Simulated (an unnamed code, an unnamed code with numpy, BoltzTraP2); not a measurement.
# Band extrema and thermoelectric coefficients of CsAgH2 (invented, alpha-NaFeO2 type), part 3 of 3

Wanted: the gap, valleys, effective masses and constant-relaxation-time transport of CsAgH2 (invented, alpha-NaFeO2 type).

unnamed code; DFT PBEsol, scalar-relativistic, plane waves, PAW.

So far, gap on the ground-state mesh (eV): step 2 (a first look on a coarse mesh) 0.856; step 3 (rough relaxation) 0.324; step 4 (relaxation) 0.278; step 5 (tighter thresholds) 0.276; step 9 (effective masses) 0.276. Also electron density-of-states mass at 300 K (m_e): step 10 (transport from the interpolated bands) 2.11.

## Step 11: BoltzTraP2

A public code on the same bands checks the own sums.

This step: DFT PBEsol, scalar-relativistic, plane waves, PAW; rigid bands, constant relaxation time (BoltzTraP2 26.3.1).

Launch:

```sh
$ btp2 -vv -n 2 interpolate -m 5 -e -0.1 -E 0.1 boltztrap.boltztrap
$ btp2 -vv -n 2 integrate interpolation.bt2 300:801:250
```

Wall time 6.9 s (2 threads of Intel Xeon Platinum 8488C (Sapphire Rapids), shared host); peak memory 0.72 GiB; 7.1 s of CPU time.

Resolved: 1.6 or more steps of the interpolation mesh to the thermal or Fermi wavevector, and some 400 points in the thermal shell; interpolated between the rows of .condtens and .halltens to the stated doping; y agrees with x. Transport, by row:

```
T (K)  doping (cm^-3, + holes)  mu - E_VBM (eV)  S x (uV/K)  S z (uV/K)  sigma/tau x (1/(Ω m s))  sigma/tau z (1/(Ω m s))  kappa_e/tau x (W/(m K s))  kappa_e/tau z (W/(m K s))  R_H xyz, B along z (cm³/C)  resolved by the mesh
  300                 -1.00e21           0.4266       -57.3         -24                  7.67e19                  1.31e19                    4.88e14                    8.22e13                    -0.00508                   yes
  300                 -3.00e20           0.3299      -130.5       -94.6                  2.36e19                  6.46e18                    1.35e14                    3.12e13                     -0.0173                    no
  300                 -1.00e20           0.2823      -211.9      -178.2                  7.86e18                  2.55e18                    4.47e13                    1.10e13                      -0.052                    no
  300                 -3.00e19            0.244      -307.1      -276.3                  2.38e18                  8.12e17                    1.38e13                    3.71e12                      -0.171                    no
  300                 -1.00e19           0.2136      -395.1      -358.7                  8.01e17                  2.79e17                    5.82e12                    2.29e12                      -0.506                    no
  300                 -1.00e18           0.1595      -356.8      -108.7                  1.24e17                  5.48e16                    8.81e12                    5.97e12                       -2.29                    no
  300                  1.00e18           0.1174       356.3       499.7                  1.19e17                  9.76e16                    9.08e12                    3.79e12                        1.52                    no
  300                  1.00e19           0.0634       405.5       419.1                  7.64e17                  7.07e17                    5.51e12                    4.62e12                       0.408                    no
  300                  3.00e19           0.0332       316.7       327.6                  2.27e18                  2.12e18                    1.31e13                    1.28e13                       0.136                    no
  300                  1.00e20          -0.0043       218.8       229.3                  7.50e18                  7.11e18                    4.35e13                    4.38e13                      0.0395                    no
  300                  3.00e20          -0.0494       140.5       150.2                  2.18e19                  2.15e19                    1.35e14                    1.38e14                      0.0121                    no
  300                  1.00e21          -0.1286        74.2          82                  6.75e19                  7.30e19                    4.42e14                    4.76e14                      0.0027                    no
  550                 -1.00e21           0.4215       -94.7       -49.6                  7.51e19                  1.19e19                    8.10e14                    1.15e14                    -0.00515                   yes
  550                 -3.00e20           0.3079      -184.3      -134.3                  2.32e19                  5.27e18                    2.36e14                    5.15e13                     -0.0172                   yes
  550                 -1.00e20           0.2411      -259.8      -176.3                  8.02e18                  2.13e18                    1.31e14                    6.47e13                     -0.0489                   yes
  550                 -3.00e19           0.1863      -248.1       -10.2                  3.19e18                  1.14e18                    1.84e14                    1.15e14                        -0.1                   yes
  550                 -1.00e19           0.1586      -131.9       176.9                  2.31e18                  1.14e18                    2.38e14                    1.19e14                     -0.0866                    no
  550                 -1.00e18           0.1466         -52       246.7                  2.16e18                  1.25e18                    2.51e14                    1.11e14                     -0.0573                    no
  550                  1.00e18           0.1394         0.1       281.8                  2.13e18                  1.34e18                    2.55e14                    1.06e14                     -0.0392                    no
  550                  1.00e19           0.1235       113.4         331                  2.24e18                  1.68e18                    2.44e14                    9.10e13                     0.00742                    no
  550                  3.00e19           0.0962       245.3       353.9                  2.98e18                  2.68e18                    1.95e14                    7.33e13                      0.0484                   yes
  550                  1.00e20           0.0426       274.9       300.4                  7.28e18                  7.31e18                    1.34e14                    8.94e13                      0.0306                   yes
  550                  3.00e20          -0.0204       204.6         217                  2.07e19                  2.15e19                    2.21e14                    2.20e14                      0.0104                   yes
  550                  1.00e21          -0.1148       119.6         128                  6.44e19                  7.09e19                    6.60e14                    7.17e14                     0.00262                   yes
  800                 -1.00e21           0.4108      -123.7       -67.7                  7.42e19                  1.09e19                    1.15e15                    1.82e14                    -0.00512                   yes
  800                 -3.00e20           0.2787      -199.9       -79.9                  2.40e19                  5.09e18                    5.84e14                    2.75e14                     -0.0157                   yes
  800                 -1.00e20           0.2039      -181.4        91.6                  1.13e19                  3.78e18                    7.86e14                    4.15e14                     -0.0269                   yes
  800                 -3.00e19           0.1653       -87.3       216.8                  8.70e18                  4.31e18                    9.66e14                    3.95e14                     -0.0223                    no
  800                 -1.00e19           0.1521       -39.7         248                  8.34e18                  4.75e18                    1.00e15                    3.72e14                     -0.0173                    no
  800                 -1.00e18           0.1465       -18.1       258.4                  8.28e18                  4.98e18                    1.01e15                    3.62e14                     -0.0147                    no
  800                  1.00e18           0.1452       -13.2       260.7                  8.27e18                  5.03e18                    1.01e15                    3.59e14                     -0.0141                    no
  800                  1.00e19           0.1382        14.2       271.8                  8.26e18                  5.37e18                    1.01e15                    3.46e14                     -0.0103                    no
  800                  3.00e19           0.1271        57.1       284.7                  8.38e18                  5.99e18                    9.99e14                    3.26e14                    -0.00392                    no
  800                  1.00e20            0.089       171.7       294.2                  1.03e19                  9.23e18                    8.47e14                    2.76e14                     0.00774                   yes
  800                  3.00e20           0.0185       216.4       246.9                  2.06e19                  2.16e19                    5.88e14                    3.31e14                     0.00797                   yes
  800                  1.00e21          -0.0937       149.3       156.6                  6.10e19                  6.79e19                    8.74e14                    8.55e14                     0.00252                   yes
```

Where its mesh resolves the carriers it lies within 1 µV/K of the own sums, in the mean over directions.

## Step 12: Transport again, with the gap or the interpolation changed

Another number of star functions tests whether the interpolation has settled.

This step: DFT PBEsol, scalar-relativistic, plane waves, PAW (unnamed code with numpy post-processing).

Numbers from this step:

```
electron density-of-states mass at 300 K : 2.1 m_e, all valleys; rough where light
```

Mean of the diagonal. The Seebeck coefficient by n-type doping:

```
n-type doping (cm^-3)  300 K (μV/K)  600 K (μV/K)  900 K (μV/K)
               1.0e17          49.6          81.9          72.8
               1.0e18          -287          75.4          71.6
               3.0e18          -434          60.8          69.2
               1.0e19          -386          10.3          60.4
               3.0e19          -299          -108          35.4
               1.0e20          -202          -216         -41.9
               3.0e20          -119          -173          -135
               1.0e21         -45.6         -85.8          -111
```

Mean of the diagonal. Table of Seebeck coefficient by p-type doping:

```
p-type doping (cm^-3)  300 K (μV/K)  600 K (μV/K)  900 K (μV/K)
               1.0e17           144          83.3            73
               1.0e18           414          89.8          74.1
               3.0e18           482           104          76.6
               1.0e19           411           150          85.2
               3.0e19           321           241           109
               1.0e20           223           281           174
               3.0e20           144           216           218
               1.0e21          76.7           129           159
```

The hot, lightly doped rows show conduction by both carriers. Its onset is set by the gap, which a semilocal level does not get right.

Settings: bands on 18×18×18 points, 7664 star functions (12 a point), sums on 120×120×120; no shift of the gap.

For p-type 1e18 cm⁻³ at 900 K the Seebeck coefficient goes from 74 to 74 µV/K.

## Step 13: Outcome

```json
{
 "gap": "0.266 eV, indirect",
 "valence-band maximum": "k = (0.23, 0.45, 0.71)",
 "conduction-band minimum": "L",
 "electron masses (mₑ)": "0.134, 0.275, 1.69",
 "electron valleys": "3",
 "hole masses (mₑ)": "0.219, 0.303, 17.6",
 "hole valleys": "12",
 "Seebeck coefficient at 300 K, n-type 1e19 cm⁻³ (x, y, z)": "-399, -399, -361 µV/K",
 "Seebeck coefficient at 300 K, p-type 1e19 cm⁻³ (x, y, z)": "407, 407, 420 µV/K"
}
```

What this shows: CsAgH2 (invented, alpha-NaFeO2 type) has an indirect gap of 0.27 eV at this level, from k = (0.23, 0.45, 0.71) to L, with conductivity masses of 0.26 mₑ (from the curvature) for electrons and 0.38 mₑ for holes. The conduction valley is strongly anisotropic: its heaviest mass is 13 times its lightest. A second conduction valley lies only 0.001 eV higher, about kT at 300 K or less and within the error of the functional, so it shares the electrons and the place of the minimum is not settled. At 1e20 cm⁻³ and 300 K the power factor over τ is larger for holes, by a factor of 1.4; equal relaxation times are assumed, which favours heavy bands. At low doping and high temperature, carriers excited across this gap cut the Seebeck coefficient and raise the Lorenz number. BoltzTraP2 and the finer own interpolation differ by 1 µV/K in the median over 1 shared points, 1 at most. Semilocal functionals usually give gaps that are too small, and light masses that are too light along with them. Spin–orbit coupling is left out, which can shift and split bands of the heavier elements. The structure was built on a prototype and is not known to exist; its stability against other structures was not tested. The strained cells run in the unnamed code gave a negative elastic constant or turned metallic, so no strain derivatives are taken from them. A zone-centre mode is imaginary: this structure is unstable and would distort. An elastic constant combination is negative: this structure is mechanically unstable. A valley off the symmetry points is so flat that its masses mean little at room temperature.

[Launcher and loader lines and one remark on files are left out of these logs.]

[Logs are printed without paths, hosts, clocks, repeated set-up lines and the standing remarks that a program may print on its own settings, such as how far it seeks lower states.]

[Hosts, paths, dates, database ids (printed as entryN), source tags and the programs' standing remarks are cut or masked in the printed files.]
